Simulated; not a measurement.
## ScB (built on the sites of a database entry of LaIn): heat capacity C_V against temperature, fitted and tested on a withheld row

System: ScB (built on the sites of a database entry of LaIn), 1 Sc and 1 B in the cell, space group Pm-3m. Cell as run: a = 2.903, b = 2.903, c = 2.903 Å, angles 90.0, 90.0, 90.0°, 2 atoms. From the study “ScB (built on the sites of a database entry of LaIn): from the cell to its phonons”.

Method: DFT LDA, scalar-relativistic, plane waves, PAW. Settings shared by all rows: cutoff 420 eV, 12×12×12 k-mesh, 4×4×4 q-mesh, Methfessel-Paxton occupations, smearing width 0.15 eV. The starting cell was built on a prototype and not taken from a measurement, so the phase need not exist. These are harmonic frequencies at zero temperature: anharmonic shifts, linewidths and thermal expansion are left out.

Harmonic thermodynamic functions per atom, from the density of states. Interpolated from a 4×4×4 q mesh.

Results; the value marked ? is withheld:

```
temperature (K)  heat capacity C_V (J/mol-atom/K)
              0                              0.00
             50                              2.84
            100                              8.48
            200                             16.61
            300                             20.40
            400                             22.17
            500                             23.10
            600                             23.63
            700                                 ?
            800                             24.19
            900                             24.34
           1000                             24.46
```

Q: Choose a law, fit it, and give the withheld heat capacity C_V (temperature = 700 K).

**Law.** At high temperature the harmonic heat capacity approaches 3R as C_V = 3R (1 − Θ²/20T² + b/T⁴), a parabola in 1/T², with Θ the second-moment Debye temperature. Only rows above 0.85 × 3R are used. In symbols, C_V = c0 + c1 w + c2 w², w = 10⁴/T², with heat capacity C_V in J/mol-atom/K.

**Fit.** Least squares on 6 rows gives c0 = 24.9402, c1 = -49.2589 and c2 = 79.1568.

```
temperature (K)         w  computed     fit  computed − fit
            400    0.0625     22.17  22.171          -0.001
            500      0.04     23.10  23.096           0.004
            600  0.027778     23.63  23.633          -0.003
            800  0.015625     24.19  24.190           0.000
            900  0.012346     24.34  24.344          -0.004
           1000      0.01     24.46  24.456           0.004
```

The intercept, 24.94, stands against 3R = 24.94 J/(mol K). From the linear term, Θ = √(−20 × 10⁴ c1 / c0) = 629 K.

**Prediction.** At temperature = 700 K, w = 0.020408, so the law predicts 23.968 J/mol-atom/K. The computed value is 23.97 J/mol-atom/K, within one unit of its last digit of the prediction. The row lies between fitted rows, so this is an interpolation. The miss is of the size of the rounding of the printed values.

Measured cost: 42 s on 8 threads of Intel Xeon Platinum 8488C (Sapphire Rapids), shared host (DFPT phonons, LDA, ScB, 2 atoms, k-mesh 12×12×12, cutoff 420 eV, q-mesh 4×4×4).

[Logs are printed without paths, hosts, clocks, repeated set-up lines and the standing remarks that a program may print on its own settings, such as how far it seeks lower states.]

[Hosts, paths, dates, database ids (printed as entryN), source tags and the programs' standing remarks are cut or masked in the printed files.]
